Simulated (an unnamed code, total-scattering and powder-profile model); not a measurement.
**A powder scan of Cd2CoN2**

Simulated profile: kinematic lines, pseudo-Voigt shape with a Gaussian part from the instrument and a Lorentzian part 0.9λ/(D cos θ) + 4ε tan θ from the sample; no absorption or asymmetry.

Set-up: X-rays of λ = 0.4592 Å; 2° to 25° in steps of 0.003°; instrument width H² = U tan²θ + V tan θ + W with U = 0.00162, V = -0.000185, W = 0.000176 deg²; strongest peak 10000 counts, Poisson noise, background 2 % of it at low angle. The phase is pure Cd2CoN2. A made-up structure: cell and coordinates come from a PBE relaxation of a made-up starting structure. Peaks picked from the smoothed scan:

```tsv
2θ (°)	height	FWHM (°)
7.940	10.4	0.098
8.990	13.5	0.095
10.176	100.0	0.098
10.777	68.9	0.093
13.503	12.2	0.148
14.049	14.3	0.097
15.265	22.5	0.098
17.304	19.3	0.105
17.526	7.3	0.066
17.743	6.9	0.074
18.024	2.8	0.063
18.376	31.0	0.099
20.432	10.6	0.116
21.056	4.1	0.094
21.654	7.3	0.137
22.586	0.9	0.098
23.317	4.7	0.083
23.486	2.7	0.055
23.711	2.7	0.078
23.975	5.9	0.084
24.245	7.7	0.100
```

Picked widths are read at half the prominence, so those of peaks with close neighbours or at the end of the range are artefacts.

Q: What cell do the peaks give, and how far can it be trusted?

On tetragonal axes (1/d² = (h² + k²)/a² + l²/c²) the peaks free of neighbours at other d are 7.940° = 101, 8.990° = 004, 10.176° = 103, 10.777° = 110, 14.049° = 114, 15.265° = 200, 18.376° = 213, 21.056° = 118, 23.711° = 208, 23.975° = 303, 24.245° = 310. Least squares on the picked positions gives a = 3.4576 Å, c = 11.7190 Å, r.m.s. 0.0011° in 2θ. The other picked peaks are weak, overlap or lie at the end of the range, and are left out of the fit.

The simulation used a = 3.4576 Å, c = 11.7204 Å in I4/mmm, with crystallites of 25 nm; 27 lines above 0.2 % of the strongest lie in the range and 21 maxima were picked. The fitted edges miss the true ones by up to 0.0014 Å.

All indices obey h+k+l=2n, so the lattice is body-centred (I). The space group sets no further condition on zones or rows. Absences alone leave I4, I-4, I4/m, I422, I4mm, I-4m2, I-42m and I4/mmm; intensities must choose among them.

Cost of the run (unnamed code, cell relaxation, PBE, spin-polarised, Cd2CoN2, 5 atoms, k-mesh 11×11×11, cutoff 420 eV): 2.6 min of wall time on 4 threads of Arm Neoverse V1, shared host.

[Logs are printed without paths, hosts, clocks, repeated set-up lines and the standing remarks that a program may print on its own settings, such as how far it seeks lower states.]

[A formula made up here can match a known compound.]
